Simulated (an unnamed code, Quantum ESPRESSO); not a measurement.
# honeycomb ZnS, 1 layer: response to a perpendicular field, part 4 of 5

How does honeycomb ZnS, 1 layer respond to a gate-like field without added charge?

Quantum ESPRESSO 7.5; plane-wave DFT, RPBE, GBRV ultrasoft pseudopotentials made under PBE; geometry and cross-check by the unnamed code with PAW datasets.

So far. Step 6 (SCF with pw.x: field 0.1 V/Å): The dipole goes from -0.0000 to 0.0186 e Å, 0.1855 e Å per V/Å. Step 7 (Potential by pp.x): The slope in the vacuum is 0.100 eV/Å for an applied 0.10 V/Å, as it should be.

## (8) Ground state: field 0.2 V/Å

Contents of f2.in:

```
&control
  prefix = 'f2'
  outdir = './out'
  pseudo_dir = './pseudo'
  calculation = 'scf'
  tprnfor = .true.
  tefield = .true.
  dipfield = .true.
/
&system
  ibrav = 0
  nat = 2
  ntyp = 2
  ecutwfc = 40
  ecutrho = 200
  input_dft = 'rpbe'
  occupations = 'smearing'
  smearing = 'fd'
  degauss = 0.004
  edir = 3
  emaxpos = 0.97
  eopreg = 0.04
  eamp = 0.00388938
/
&electrons
  conv_thr = 1e-09
  mixing_beta = 0.4
  electron_maxstep = 120
  mixing_mode = 'plain'
  startingpot = 'file'
/
ATOMIC_SPECIES
  S   32.0600  s_pbe_v1.4.uspp.F.UPF
  Zn  65.3800  zn_pbe_v1.uspp.F.UPF
CELL_PARAMETERS angstrom
  3.88819383050758 -0.00000000000000 0.00000000000000
  -1.94409691525379 3.36727463205749 -0.00000000000000
  0.00000000000000 0.00000000000000 17.00000000000000
ATOMIC_POSITIONS crystal
  S   0.666666666667 0.333333333333 0.500000043107
  Zn  0.333333333333 0.666666666667 0.499999956893
K_POINTS automatic
  12 12 1 0 0 0
```

The run is started by

```console
$ cp -r out/f0.save out/f2.save
$ OMP_NUM_THREADS=1 mpirun -n 4 pw.x -nk 4 -in f2.in > f2.out
```

The log of the run:

```text
[banner, memory and clock lines left out]
Program PWSCF v.7.5 starts
[...]
number of electrons       =        26.00
     number of Kohn-Sham states=           17
     kinetic-energy cutoff     =      40.0000  Ry
     charge density cutoff     =     200.0000  Ry
[...]
number of k points=    74  Fermi-Dirac smearing, width (Ry)=  0.0040
[...]
Dense  grid:    71929 G-vectors     FFT dimensions: (  36,  36, 150)
[...]
The initial density is read from file :
[...]
negative rho (up, down):  5.504E-04 0.000E+00
[...]
Starting wfcs are   17 randomized atomic wfcs
[...]
negative rho (up, down):  5.481E-04 0.000E+00
[...]
estimated scf accuracy    <       0.00230213 Ry
[...]
negative rho (up, down):  5.485E-04 0.000E+00
[...]
estimated scf accuracy    <       0.00033951 Ry
[...]
negative rho (up, down):  5.489E-04 0.000E+00
[...]
estimated scf accuracy    <       0.00001001 Ry
[...]
negative rho (up, down):  5.490E-04 0.000E+00
[...]
estimated scf accuracy    <       0.00001289 Ry
[...]
negative rho (up, down):  5.491E-04 0.000E+00
[...]
estimated scf accuracy    <       0.00000254 Ry
[...]
negative rho (up, down):  5.493E-04 0.000E+00
[...]
estimated scf accuracy    <       0.00000077 Ry
[...]
negative rho (up, down):  5.493E-04 0.000E+00
[...]
estimated scf accuracy    <          1.4E-09 Ry
[...]
negative rho (up, down):  5.493E-04 0.000E+00
[...]
estimated scf accuracy    <          9.4E-09 Ry
[...]
negative rho (up, down):  5.493E-04 0.000E+00
[...]
estimated scf accuracy    <          1.5E-09 Ry
[...]
negative rho (up, down):  5.493E-04 0.000E+00
[...]
Computed dipole along edir(3) :
        Dipole                0.0701 Ry au,          0.1783 Debye
        Dipole field          0.0006 Ry au,
        E field amplitude [Ha a.u.]:  3.8894E-03
        Potential amp.        0.2037 Ry
        Total length         30.8403 bohr
[...]
the Fermi energy is    -2.3376 ev
!    total energy              =    -485.86925981 Ry
     estimated scf accuracy    <          4.7E-11 Ry
     smearing contrib. (-TS)   =      -0.00000000 Ry
     internal energy E=F+TS    =    -485.86925981 Ry
[...]
one-electron contribution =   -1236.56881155 Ry
     hartree contribution      =     615.48865624 Ry
     xc contribution           =     -50.80010920 Ry
     ewald contribution        =     186.01150910 Ry
     electric field correction =      -0.00050440 Ry
     convergence has been achieved in  10 iterations
     negative rho (up, down):  5.493E-04 0.000E+00
[...]
Total force =     0.002543     Total SCF correction =     0.000043
[...]
```

Numbers from this step:

* free energy: -6610.5880 eV
* Fermi energy: -2.338 eV
* dipole along the normal: 0.03712 e·Å
* valence top, on the run's zero: -3.726 eV
* conduction bottom, on the run's zero: -1.063 eV
* gap by band count: 2.664 eV

The dipole goes from -0.0000 to 0.0371 e Å, 0.1856 e Å per V/Å.

## (9) Electrostatic potential

Contents of f2.pot.in:

```
&inputpp
  prefix = 'f2'
  outdir = './out'
  filplot = 'f2.pot.dat'
  plot_num = 11
/
```

The run is started by

```console
$ OMP_NUM_THREADS=1 mpirun -n 4 pp.x -in f2.pot.in > f2.pot.out
```

Read from the output:

```
slope of the potential above                                          : 0.2000 eV/Å
upper vacuum line continued to the top atoms, over the valence top    : 5.677 eV
slope of the potential below                                          : 0.1999 eV/Å
lower vacuum line continued to the bottom atoms, over the valence top : 6.190 eV
```

The slope in the vacuum is 0.200 eV/Å for an applied 0.20 V/Å, as it should be.

## (10) Band structure: field 0.2 V/Å

Contents of f2.bands.in:

```
&control
  prefix = 'f2.bands'
  outdir = './out'
  pseudo_dir = './pseudo'
  calculation = 'bands'
  tefield = .true.
  dipfield = .true.
/
&system
  ibrav = 0
  nat = 2
  ntyp = 2
  ecutwfc = 40
  ecutrho = 200
  input_dft = 'rpbe'
  occupations = 'smearing'
  smearing = 'fd'
  degauss = 0.004
  edir = 3
  emaxpos = 0.97
  eopreg = 0.04
  eamp = 0.00388938
  nbnd = 19
/
&electrons
  conv_thr = 1e-07
  mixing_beta = 0.4
  electron_maxstep = 120
  mixing_mode = 'local-TF'
/
ATOMIC_SPECIES
  S   32.0600  s_pbe_v1.4.uspp.F.UPF
  Zn  65.3800  zn_pbe_v1.uspp.F.UPF
CELL_PARAMETERS angstrom
  3.88819383050758 -0.00000000000000 0.00000000000000
  -1.94409691525379 3.36727463205749 -0.00000000000000
  0.00000000000000 0.00000000000000 17.00000000000000
ATOMIC_POSITIONS crystal
  S   0.666666666667 0.333333333333 0.500000043107
  Zn  0.333333333333 0.666666666667 0.499999956893
K_POINTS crystal_b
4
  0.0000000000 0.0000000000 0.0000000000 14
  0.5000000000 0.0000000000 0.0000000000 14
  0.3333333333 0.3333333333 0.0000000000 14
  0.0000000000 0.0000000000 0.0000000000 1
```

The run is started by

```console
$ cp -r out/f2.save out/f2.bands.save
$ cp out/f2.xml out/f2.bands.xml
$ OMP_NUM_THREADS=1 mpirun -n 4 pw.x -nk 4 -in f2.bands.in > f2.bands.out
```

The log of the run:

```text
[banner, memory and clock lines left out]
Program PWSCF v.7.5 starts
[citation notice left out]

[...]
bravais-lattice index     =            0
     lattice parameter (alat)  =       7.3476  a.u.
     unit-cell volume          =    1502.0070 (a.u.)^3
     number of atoms/cell      =            2
     number of atomic types    =            2
     number of electrons       =        26.00
     number of Kohn-Sham states=           19
     kinetic-energy cutoff     =      40.0000  Ry
     charge density cutoff     =     200.0000  Ry
     Exchange-correlation= RPBE
                           (   1   4  44   4   0   0   0)

[...]
PseudoPot. # 1 for S  read from file:
     ./pseudo/s_pbe_v1.4.uspp.F.UPF
     Pseudo is Ultrasoft + core correction, Zval =  6.0
     Generated by new atomic code, or converted to UPF format
     Using radial grid of  907 points,  6 beta functions with:
                l(1) =   0
                l(2) =   0
                l(3) =   1
                l(4) =   1
                l(5) =   2
                l(6) =   2
     Q(r) pseudized with  8 coefficients,  rinner =    1.300   1.300   1.300
                                                       1.300   1.300

     PseudoPot. # 2 for Zn read from file:
     ./pseudo/zn_pbe_v1.uspp.F.UPF
     Pseudo is Ultrasoft, Zval = 20.0
     Generated by new atomic code, or converted to UPF format
     Using radial grid of  943 points,  6 beta functions with:
                l(1) =   0
                l(2) =   0
                l(3) =   1
                l(4) =   1
                l(5) =   2
                l(6) =   2
     Q(r) pseudized with  8 coefficients,  rinner =    1.100   1.100   1.100
                                                       1.100   1.100

     atomic species   valence    mass     pseudopotential
     S                 6.00    32.06000     S ( 1.00)
     Zn               20.00    65.38000     Zn( 1.00)

     No symmetry found

[...]
number of k points=    43  Fermi-Dirac smearing, width (Ry)=  0.0040
[...]
Dense  grid:    71929 G-vectors     FFT dimensions: (  36,  36, 150)

     Smooth grid:    51411 G-vectors     FFT dimensions: (  30,  30, 135)

     The potential is recalculated from file :
     ./out/f2.bands.save/charge-density

     negative rho (up, down):  5.493E-04 0.000E+00

     Adding external electric field

     Computed dipole along edir(3) :
        Dipole                0.0701 Ry au,          0.1783 Debye
        Dipole field          0.0006 Ry au,

        E field amplitude [Ha a.u.]:  3.8894E-03
        Potential amp.        0.2037 Ry
        Total length         30.8403 bohr

     Starting wfcs are   17 randomized atomic wfcs +    2 random wfcs

     Band Structure Calculation
     Davidson diagonalization with overlap

     ethr =  3.85E-10,  avg # of iterations = 45.6

     End of band structure calculation

          k = 0.0000 0.0000 0.0000 (  6467 PWs)   bands (ev):

  -128.4117 -82.6346 -82.5549 -82.5549 -15.7955  -9.9174  -9.9174  -9.2946
    -9.2946  -9.1872  -5.2724  -3.7264  -3.7264  -1.0628   1.0400   1.9397
     2.0607   3.3869   3.3869

          k = 0.0357 0.0206 0.0000 (  6455 PWs)   bands (ev):

  -128.4117 -82.6346 -82.5549 -82.5549 -15.7880  -9.9175  -9.9136  -9.2967
    -9.2948  -9.1867  -5.2595  -3.8252  -3.7492  -0.9733   1.0577   1.9523
     2.0772   3.3641   3.4333

[...]
```

Band numbers count within the set of bands kept for display. The electronic bands at the labelled points (eV, zero at the highest filled level of the SCF mesh; v1 is the highest filled band, c1 the lowest empty one):

| point | v4 | v3 | v2 | v1 | c1 | c2 | c3 | c4 |
| --- | --- | --- | --- | --- | --- | --- | --- | --- |
| Γ | -5.46 | -1.55 | 0.00 | 0.00 | 2.66 | 4.77 | 5.67 | 5.79 |
| halfway | -5.44 | -2.38 | -0.99 | -0.81 | 4.23 | 5.42 | 5.92 | 6.38 |
| M | -5.41 | -4.12 | -1.49 | -0.28 | 4.25 | 4.82 | 7.84 | 7.94 |
| halfway | -5.33 | -4.04 | -2.22 | -0.20 | 4.91 | 5.39 | 7.98 | 8.18 |
| K | -5.21 | -3.90 | -2.94 | -0.10 | 4.99 | 6.55 | 7.69 | 8.72 |
| halfway | -5.43 | -2.66 | -1.29 | -0.83 | 4.88 | 5.52 | 6.06 | 6.63 |
| Γ | -5.46 | -1.55 | 0.00 | 0.00 | 2.66 | 4.77 | 5.67 | 5.79 |

Upper empty bands that drop with the field can be states of the vacuum, held by the sawtooth; they depend on the cell's width.

Along this path the valence top lies at Γ and the conduction bottom at Γ.

## (11) Ground state: field -0.2 V/Å

f3.in is the input of step 8 with these lines changed:

```diff
@@ -1,3 +1,3 @@
 &control
-  prefix = 'f2'
+  prefix = 'f3'
   outdir = './out'
@@ -22,3 +22,3 @@
   eopreg = 0.04
-  eamp = 0.00388938
+  eamp = -0.00388938
 /
```

The run is started by

```console
$ cp -r out/f0.save out/f3.save
$ OMP_NUM_THREADS=1 mpirun -n 4 pw.x -nk 4 -in f3.in > f3.out
```

The log of the run:

```text
[banner, memory and clock lines left out]
Program PWSCF v.7.5 starts
[...]
number of electrons       =        26.00
     number of Kohn-Sham states=           17
     kinetic-energy cutoff     =      40.0000  Ry
     charge density cutoff     =     200.0000  Ry
[...]
number of k points=    74  Fermi-Dirac smearing, width (Ry)=  0.0040
[...]
Dense  grid:    71929 G-vectors     FFT dimensions: (  36,  36, 150)
[...]
The initial density is read from file :
[...]
negative rho (up, down):  5.504E-04 0.000E+00
[...]
Starting wfcs are   17 randomized atomic wfcs
[...]
negative rho (up, down):  5.481E-04 0.000E+00
[...]
estimated scf accuracy    <       0.00230160 Ry
[...]
negative rho (up, down):  5.485E-04 0.000E+00
[...]
estimated scf accuracy    <       0.00034082 Ry
[...]
negative rho (up, down):  5.490E-04 0.000E+00
[...]
estimated scf accuracy    <       0.00000989 Ry
[...]
negative rho (up, down):  5.491E-04 0.000E+00
[...]
estimated scf accuracy    <       0.00001357 Ry
[...]
negative rho (up, down):  5.491E-04 0.000E+00
[...]
estimated scf accuracy    <       0.00000258 Ry
[...]
negative rho (up, down):  5.493E-04 0.000E+00
[...]
estimated scf accuracy    <       0.00000081 Ry
[...]
negative rho (up, down):  5.493E-04 0.000E+00
[...]
estimated scf accuracy    <          2.1E-09 Ry
[...]
negative rho (up, down):  5.493E-04 0.000E+00
[...]
estimated scf accuracy    <          9.7E-09 Ry
[...]
negative rho (up, down):  5.493E-04 0.000E+00
[...]
Computed dipole along edir(3) :
        Dipole               -0.0701 Ry au,         -0.1781 Debye
        Dipole field         -0.0006 Ry au,
        E field amplitude [Ha a.u.]: -3.8894E-03
        Potential amp.       -0.2037 Ry
        Total length         30.8403 bohr
[...]
the Fermi energy is    -2.3899 ev
!    total energy              =    -485.86925982 Ry
     estimated scf accuracy    <          7.7E-10 Ry
     smearing contrib. (-TS)   =      -0.00000000 Ry
     internal energy E=F+TS    =    -485.86925982 Ry
[...]
one-electron contribution =   -1236.56877499 Ry
     hartree contribution      =     615.48861635 Ry
     xc contribution           =     -50.80010623 Ry
     ewald contribution        =     186.01150910 Ry
     electric field correction =      -0.00050405 Ry
     convergence has been achieved in   9 iterations
     negative rho (up, down):  5.493E-04 0.000E+00
[...]
Total force =     0.002484     Total SCF correction =     0.000218
[...]
```

Numbers from this step:

```
Fermi energy                         : -2.390 eV
dipole along the normal              : -0.03708 e·Å
valence top, on the run's zero       : -3.784 eV
conduction bottom, on the run's zero : -1.121 eV
```

The dipole goes from -0.0000 to -0.0371 e Å, 0.1854 e Å per V/Å.

## (12) Electrostatic potential

Contents of f3.pot.in:

```
&inputpp
  prefix = 'f3'
  outdir = './out'
  filplot = 'f3.pot.dat'
  plot_num = 11
/
```

The run is started by

```console
$ OMP_NUM_THREADS=1 mpirun -n 4 pp.x -in f3.pot.in > f3.pot.out
```

Read from the output:

| Property | Result |
| --- | --- |
| slope of the potential above | -0.1999 eV/Å |
| upper vacuum line continued to the top atoms, over the valence top | 6.189 eV |
| slope of the potential below | -0.2000 eV/Å |
| lower vacuum line continued to the bottom atoms, over the valence top | 5.677 eV |

The slope in the vacuum is -0.200 eV/Å for an applied -0.20 V/Å, as it should be.

Each curve counts from the valence top of its own run.

The runs together. Table of potential energy by z:

| z (Å) | potential at 0 V/Å (eV) | potential at 0.1 V/Å (eV) | potential at 0.2 V/Å (eV) | potential at -0.2 V/Å (eV) |
| --- | --- | --- | --- | --- |
| 0 | 5.93 | 5.57 | 5.21 | 6.66 |
| 1 | 5.93 | 5.31 | 4.69 | 7.18 |
| 2 | 5.93 | 5.41 | 4.89 | 6.98 |
| 3 | 5.93 | 5.51 | 5.09 | 6.78 |
| 4 | 5.93 | 5.61 | 5.29 | 6.58 |
| 5 | 5.93 | 5.71 | 5.49 | 6.38 |
| 6 | 5.89 | 5.77 | 5.64 | 6.14 |
| 7 | 5.25 | 5.21 | 5.17 | 5.33 |
| 8 | -6.17 | -6.17 | -6.18 | -6.16 |
| 9 | -6.17 | -6.17 | -6.16 | -6.18 |
| 10 | 5.25 | 5.29 | 5.33 | 5.17 |
| 11 | 5.89 | 6.02 | 6.14 | 5.64 |
| 12 | 5.93 | 6.15 | 6.38 | 5.49 |
| 13 | 5.93 | 6.25 | 6.58 | 5.29 |
| 14 | 5.93 | 6.35 | 6.78 | 5.09 |
| 15 | 5.93 | 6.45 | 6.98 | 4.89 |
| 16 | 5.93 | 6.55 | 7.18 | 4.69 |

## (13) Band structure: field -0.2 V/Å

f3.bands.in is the input of step 10 with these lines changed:

```diff
@@ -1,3 +1,3 @@
 &control
-  prefix = 'f2.bands'
+  prefix = 'f3.bands'
   outdir = './out'
@@ -21,3 +21,3 @@
   eopreg = 0.04
-  eamp = 0.00388938
+  eamp = -0.00388938
   nbnd = 19
```

The run is started by

```console
$ cp -r out/f3.save out/f3.bands.save
$ cp out/f3.xml out/f3.bands.xml
$ OMP_NUM_THREADS=1 mpirun -n 4 pw.x -nk 4 -in f3.bands.in > f3.bands.out
```

The log of the run:

```text
[banner, memory and clock lines left out]
Program PWSCF v.7.5 starts
[citation notice left out]

[...]
bravais-lattice index     =            0
     lattice parameter (alat)  =       7.3476  a.u.
     unit-cell volume          =    1502.0070 (a.u.)^3
     number of atoms/cell      =            2
     number of atomic types    =            2
     number of electrons       =        26.00
     number of Kohn-Sham states=           19
     kinetic-energy cutoff     =      40.0000  Ry
     charge density cutoff     =     200.0000  Ry
     Exchange-correlation= RPBE
                           (   1   4  44   4   0   0   0)

[...]
PseudoPot. # 1 for S  read from file:
     ./pseudo/s_pbe_v1.4.uspp.F.UPF
     Pseudo is Ultrasoft + core correction, Zval =  6.0
     Generated by new atomic code, or converted to UPF format
     Using radial grid of  907 points,  6 beta functions with:
                l(1) =   0
                l(2) =   0
                l(3) =   1
                l(4) =   1
                l(5) =   2
                l(6) =   2
     Q(r) pseudized with  8 coefficients,  rinner =    1.300   1.300   1.300
                                                       1.300   1.300

     PseudoPot. # 2 for Zn read from file:
     ./pseudo/zn_pbe_v1.uspp.F.UPF
     Pseudo is Ultrasoft, Zval = 20.0
     Generated by new atomic code, or converted to UPF format
     Using radial grid of  943 points,  6 beta functions with:
                l(1) =   0
                l(2) =   0
                l(3) =   1
                l(4) =   1
                l(5) =   2
                l(6) =   2
     Q(r) pseudized with  8 coefficients,  rinner =    1.100   1.100   1.100
                                                       1.100   1.100

     atomic species   valence    mass     pseudopotential
     S                 6.00    32.06000     S ( 1.00)
     Zn               20.00    65.38000     Zn( 1.00)

     No symmetry found

[...]
number of k points=    43  Fermi-Dirac smearing, width (Ry)=  0.0040
[...]
Dense  grid:    71929 G-vectors     FFT dimensions: (  36,  36, 150)

     Smooth grid:    51411 G-vectors     FFT dimensions: (  30,  30, 135)

     The potential is recalculated from file :
     ./out/f3.bands.save/charge-density

     negative rho (up, down):  5.493E-04 0.000E+00

     Adding external electric field

     Computed dipole along edir(3) :
        Dipole               -0.0701 Ry au,         -0.1781 Debye
        Dipole field         -0.0006 Ry au,

        E field amplitude [Ha a.u.]: -3.8894E-03
        Potential amp.       -0.2037 Ry
        Total length         30.8403 bohr

     Starting wfcs are   17 randomized atomic wfcs +    2 random wfcs

     Band Structure Calculation
     Davidson diagonalization with overlap

     ethr =  3.85E-10,  avg # of iterations = 44.3

     End of band structure calculation

          k = 0.0000 0.0000 0.0000 (  6467 PWs)   bands (ev):

  -128.4695 -82.6924 -82.6127 -82.6127 -15.8533  -9.9752  -9.9752  -9.3524
    -9.3524  -9.2450  -5.3302  -3.7841  -3.7841  -1.1205   1.0170   1.9698
     2.0371   3.3291   3.3291

          k = 0.0357 0.0206 0.0000 (  6455 PWs)   bands (ev):

  -128.4695 -82.6924 -82.6127 -82.6127 -15.8458  -9.9752  -9.9714  -9.3545
    -9.3526  -9.2444  -5.3173  -3.8829  -3.8069  -1.0311   1.0348   1.9797
     2.0558   3.3064   3.3755

[...]
```

Band numbers count within the set of bands kept for display. Electronic bands along the path, in eV, zero at the highest filled level of the SCF mesh; v1 is the highest filled band, c1 the lowest empty one:

| point | v4 | v3 | v2 | v1 | c1 | c2 | c3 | c4 |
| --- | --- | --- | --- | --- | --- | --- | --- | --- |
| Γ | -5.46 | -1.55 | 0.00 | 0.00 | 2.66 | 4.80 | 5.75 | 5.82 |
| halfway | -5.44 | -2.38 | -0.99 | -0.81 | 4.23 | 5.44 | 5.95 | 6.45 |
| M | -5.41 | -4.12 | -1.49 | -0.28 | 4.25 | 4.82 | 7.86 | 7.95 |
| halfway | -5.33 | -4.04 | -2.22 | -0.20 | 4.91 | 5.39 | 7.99 | 8.19 |
| K | -5.21 | -3.90 | -2.94 | -0.10 | 4.99 | 6.55 | 7.69 | 8.72 |
| halfway | -5.43 | -2.66 | -1.29 | -0.83 | 4.88 | 5.52 | 6.11 | 6.68 |
| Γ | -5.46 | -1.55 | 0.00 | 0.00 | 2.66 | 4.80 | 5.75 | 5.82 |

Upper empty bands that drop with the field can be states of the vacuum, held by the sawtooth; they depend on the cell's width.

Along this path the valence top lies at Γ and the conduction bottom at Γ.

[end of part 4 of 5]

[Logs are printed without paths, hosts, clocks, repeated set-up lines and the standing remarks that a program may print on its own settings, such as how far it seeks lower states.]

[Hosts, paths, dates, database ids (printed as entryN), source tags and the programs' standing remarks are cut or masked in the printed files.]

[Maps of the electrostatic potential energy from the unnamed code leave out the sawtooth potential of an applied field or a dipole correction, so their vacuum need not be flat; planar profiles and work functions include it.]
